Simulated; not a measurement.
# Random alloy of the monolayer 2H WS2-WSe2 line, x = 0.12 (75 atoms): from LDA to hybrid functionals, part 3 of 3

Wanted: a ladder of functionals for random alloy of the monolayer 2H WS2-WSe2 line, x = 0.12 (75 atoms) at one geometry.

Kohn-Sham DFT, PBE, PAW (set soft_2), plane waves.

The cell: 25 W, 44 S and 6 Se. The host structure and its lattice constant were typed by rule, without a check against the phase diagram. Sampling is at Γ alone, for a cell whose shortest periodic width is 14 Å. Spin–orbit coupling is left out.

So far. Step 6 (Functional PBEsol): Forces differ from the reference by 184 meV/Å r.m.s., 24 % of their size; the gap by -0.0092 eV. Step 7 (Other settings): The refusal is over memory: the job needs 19.10 GiB where 15.50 GiB were allowed.

### Step 9. The reference in detail (continued)

Valence density in the ca plane at fractional y = 0.263, with atoms of S and Se within 0.2 Å of it. It is the smooth field of the valence electrons, not physical close to the nuclei.

Values in e/Å³, 13 rows by 16 columns, each cell a mean:
```
 0  0  0  0  0  0  1  1  1  1  0  0  0  0  0  0
 0  0  0  0  0  0  1  1  1  1  0  0  0  0  0  0
 0  0  0  0  0  0  0  1  1  0  0  0  0  0  0  0
 0  0  0  0  0  0  1  1  1  1  0  0  0  0  0  0
 0  0  0  0  0  0  0  1  1  0  0  0  0  0  0  0
 0  0  0  0  0  0  1  1  1  1  0  0  0  0  0  0
 0  0  0  0  0  0  1  1  1  1  0  0  0  0  0  0
 0  0  0  0  0  0  0  0  1  0  0  0  0  0  0  0
 0  0  0  0  0  0 10  2  1 11  0  0  0  0  0  0
 0  0  0  0  0  0  1  1  1  1  0  0  0  0  0  0
 0  0  0  0  0  0  2  1  1  1  0  0  0  0  0  0
 0  0  0  0  0  0  9  1  1  1  0  0  0  0  0  0
 0  0  0  0  0  0  0  1  1  0  0  0  0  0  0  0
```
Columns run along c (18.5 Å), rows up along a (16.0 Å). Atoms in or near the plane, at fractional coordinates: S at (0.59, 0.13), Se at (0.41, 0.13), Se at (0.59, 0.33), Se at (0.41, 0.33), S at (0.58, 0.53), S at (0.41, 0.53), S at (0.59, 0.73), S at (0.42, 0.73), S at (0.59, 0.94), S at (0.41, 0.93).

Mean Löwdin charges: S -0.13, Se +0.00, W +0.46 e (they miss 0.82 % of the electrons, so they add up to more than the cell's charge). The charge on W changes by -0.033 e for each Se neighbour that takes the place of another kind, on average. The largest share in the top eV of filled states is W d (70 % of the projected weight), and in the lowest eV of empty states W d (66 % of the projected weight). The potential stands 5.75 eV above the highest filled level over the upper face and 5.70 eV under the lower one, a reading of the ionisation potential at this level on the run's k-points, but a rough one: there is no dipole correction, and the values are taken inside the vacuum, not at the faces.

### Step 10. Structure statistics

Bonds and neighbours are counted at the geometry of the runs.

Normalised to the volume that the atoms fill. g(r), total and by pair (bins of 0.2 Å):

| r (Å) | total | S-S | S-W | S-Se | W-W | W-Se | Se-Se |
| --- | --- | --- | --- | --- | --- | --- | --- |
| 2.30 | 0.44 | 0.00 | 0.97 | 0.00 | 0.00 | 1.09 | 0.00 |
| 2.50 | 3.72 | 0.00 | 8.37 | 0.00 | 0.00 | 8.25 | 0.00 |
| 2.70 | 0.00 | 0.00 | 0.00 | 0.00 | 0.00 | 0.00 | 0.00 |
| 2.90 | 0.00 | 0.00 | 0.00 | 0.00 | 0.00 | 0.00 | 0.00 |
| 3.10 | 2.31 | 3.90 | 0.00 | 1.74 | 6.45 | 0.00 | 12.75 |
| 3.30 | 1.72 | 2.61 | 0.00 | 3.37 | 4.39 | 0.00 | 2.46 |
| 3.50 | 0.00 | 0.00 | 0.00 | 0.00 | 0.00 | 0.00 | 0.00 |
| 3.70 | 0.00 | 0.00 | 0.00 | 0.00 | 0.00 | 0.00 | 0.00 |
| 3.90 | 0.39 | 0.00 | 0.82 | 0.00 | 0.00 | 1.17 | 0.00 |
| 4.10 | 1.14 | 0.00 | 2.61 | 0.00 | 0.00 | 2.27 | 0.00 |
| 4.30 | 0.00 | 0.00 | 0.00 | 0.00 | 0.00 | 0.00 | 0.00 |
| 4.50 | 1.22 | 2.73 | 0.00 | 2.76 | 0.00 | 0.00 | 2.48 |
| 4.70 | 0.00 | 0.00 | 0.00 | 0.00 | 0.00 | 0.00 | 0.00 |
| 4.90 | 0.00 | 0.00 | 0.00 | 0.00 | 0.00 | 0.00 | 0.00 |
| 5.10 | 1.85 | 0.00 | 4.17 | 0.00 | 0.00 | 4.08 | 0.00 |
| 5.30 | 0.02 | 0.00 | 0.03 | 0.00 | 0.00 | 0.11 | 0.00 |
| 5.50 | 1.18 | 1.76 | 0.00 | 1.82 | 3.57 | 0.00 | 1.68 |
| 5.70 | 0.02 | 0.05 | 0.00 | 0.00 | 0.05 | 0.00 | 0.00 |
| 5.90 | 0.00 | 0.00 | 0.00 | 0.00 | 0.00 | 0.00 | 0.00 |
| 6.10 | 0.00 | 0.00 | 0.00 | 0.00 | 0.00 | 0.00 | 0.00 |
| 6.30 | 0.95 | 1.67 | 0.00 | 2.12 | 1.56 | 0.00 | 0.63 |
| 6.50 | 0.56 | 1.03 | 0.00 | 0.72 | 1.15 | 0.00 | 1.25 |
| 6.70 | 0.05 | 0.00 | 0.11 | 0.00 | 0.00 | 0.07 | 0.00 |
| 6.90 | 1.01 | 0.00 | 2.26 | 0.00 | 0.00 | 2.30 | 0.00 |
| 7.10 | 0.48 | 1.06 | 0.00 | 1.17 | 0.00 | 0.00 | 0.51 |
| 7.30 | 0.01 | 0.02 | 0.00 | 0.00 | 0.00 | 0.00 | 0.00 |
| 7.50 | 0.41 | 0.00 | 0.93 | 0.00 | 0.00 | 0.92 | 0.00 |
| 7.70 | 0.02 | 0.00 | 0.04 | 0.00 | 0.00 | 0.05 | 0.00 |

Bonds by pair of elements; cutoffs follow the first minimum of g(r), held within bounds set by covalent radii, and pairs that aren't listed don't count as bonded:

| pair A-B | cutoff (Å) | bonds | mean length (Å) | spread (Å) | shortest (Å) | B about A | A about B |
| --- | --- | --- | --- | --- | --- | --- | --- |
| S-W | 3.12 | 132 | 2.44 | 0.026 | 2.37 | 3 | 5.28 |
| W-Se | 3.3 | 18 | 2.43 | 0.026 | 2.39 | 0.72 | 3 |

How many atoms have how many bonded neighbours:

| element | mean | 3 | 6 |
| --- | --- | --- | --- |
| S | 3 | 44 | 0 |
| Se | 3 | 6 | 0 |
| W | 6 | 0 | 25 |

First main peaks of g(r), for some of the pairs, lie near 3.19 Å (S-S), 2.44 Å (S-W), 3.21 Å (S-Se), 3.20 Å (W-W), 2.44 Å (W-Se) and 3.18 Å (Se-Se). By these cutoffs all S atoms have 3, all Se atoms have 3 and all W atoms have 6 bonded neighbours.

A closer look about W19, whose charge lies farthest from its element's mean: 13 atoms, nearest first, numbered in the order of the input, with positions taken from that point.

| atom | x | y | z | distance (Å) | bonds | Löwdin charge (e) | Fx | Fy | Fz (eV/Å) |
| --- | --- | --- | --- | --- | --- | --- | --- | --- | --- |
| W19 | 0.00 | 0.00 | 0.00 | 0.00 | 6 | 0.38 | -0.98 | -1.42 | 0.42 |
| S2 | -0.02 | -1.84 | 1.52 | 2.39 | 3 | -0.10 | 0.12 | -0.17 | 0.76 |
| S5 | -1.60 | 0.90 | 1.59 | 2.43 | 3 | -0.14 | -0.15 | 0.16 | -0.62 |
| Se21 | 1.59 | 0.94 | -1.59 | 2.43 | 3 | 0.00 | 0.47 | -0.83 | -2.95 |
| Se20 | 1.62 | 0.92 | 1.58 | 2.45 | 3 | 0.01 | -0.19 | 0.20 | 2.55 |
| S3 | 0.04 | -1.87 | -1.59 | 2.46 | 3 | -0.14 | -0.15 | 0.23 | 0.24 |
| Se6 | -1.62 | 0.91 | -1.62 | 2.46 | 3 | -0.01 | 0.48 | 0.14 | -2.73 |
| W37 | 1.60 | 2.76 | -0.04 | 3.19 | 6 | 0.39 | 0.97 | 1.89 | 2.22 |
| W22 | -1.60 | 2.77 | -0.02 | 3.20 | 6 | 0.39 | 0.29 | -0.49 | 3.61 |
| W4 | -3.20 | 0.02 | -0.06 | 3.20 | 6 | 0.46 | -0.96 | -1.11 | 2.22 |
| W16 | 1.59 | -2.78 | 0.03 | 3.20 | 6 | 0.49 | 0.58 | 0.00 | -0.97 |
| W1 | -1.56 | -2.79 | -0.03 | 3.20 | 6 | 0.49 | -0.70 | 0.16 | -0.31 |
| W34 | 3.22 | -0.02 | 0.01 | 3.22 | 6 | 0.43 | 1.42 | -0.65 | -1.05 |

The column of bonds counts only the pairs S-W within 3.12 Å, W-Se within 3.30 Å; other neighbours, such as metal atoms beside each other in a compound, aren't counted, and periodic images can show an atom twice.

### Step 11. Summary of results

| Item | Value |
| --- | --- |
| free energy per atom | -4429.1117 eV/atom |
| r.m.s. force component | 0.7607 eV/Å |
| gap (highest filled to lowest empty level) | 2.094 eV |
| potential in mid-vacuum, over the Fermi level | 4.7 eV |
| wall time of the 5 DFT runs | 12 min |

What this shows: In order of size, the gap is 2.07 eV (LDA), 2.08 eV (PBEsol), 2.09 eV (PBE), 2.23 eV (r2SCAN) and 2.69 eV (HSE06). Among the changes of functional, dispersion, potentials or spin set against this reference, functional LDA moves the forces most, by 316 meV/Å r.m.s. (42 %). The gap changes by +0.60 eV with HSE06.

The highest filled and lowest empty levels differ by 2.09 eV at Γ alone; the mesh holds the band edges only if they fold onto it, so the gap at this level can be narrower or closed, and states at the surface or the caps may set it. The potential stands 5.75 eV above the highest filled level over the upper face and 5.70 eV under the lower one, a reading of the ionisation potential at this level on the run's k-points, but a rough one: there is no dipole correction, and the values are taken inside the vacuum, not at the faces. With the cutoffs above, all S atoms have 3, all Se atoms have 3 and all W atoms have 6 bonded neighbours.

Caveats: The geometry was built by rule, was displaced at random and isn't relaxed at this level: its force components are 0.76 eV/Å r.m.s.

Measured cost of this study's runs, whether or not they are used above (SCF and DOS, W25Se6S44, 75 atoms, k-mesh 1×1×1), all on 8 threads of Arm Neoverse V2, shared host:

| level | cutoff | wall time |
| --- | --- | --- |
| PBE | 420 eV | 35 s |
| HSE06 | 420 eV | 9 min |
| r2SCAN | 500 eV | 94 s |
| LDA | 420 eV | 38 s |
| PBEsol | 420 eV | 37 s |

[Logs are printed without paths, hosts, clocks, repeated set-up lines and the standing remarks that a program may print on its own settings, such as how far it seeks lower states.]

[Hosts, paths, dates, database ids (printed as entryN), source tags and the programs' standing remarks are cut or masked in the printed files.]
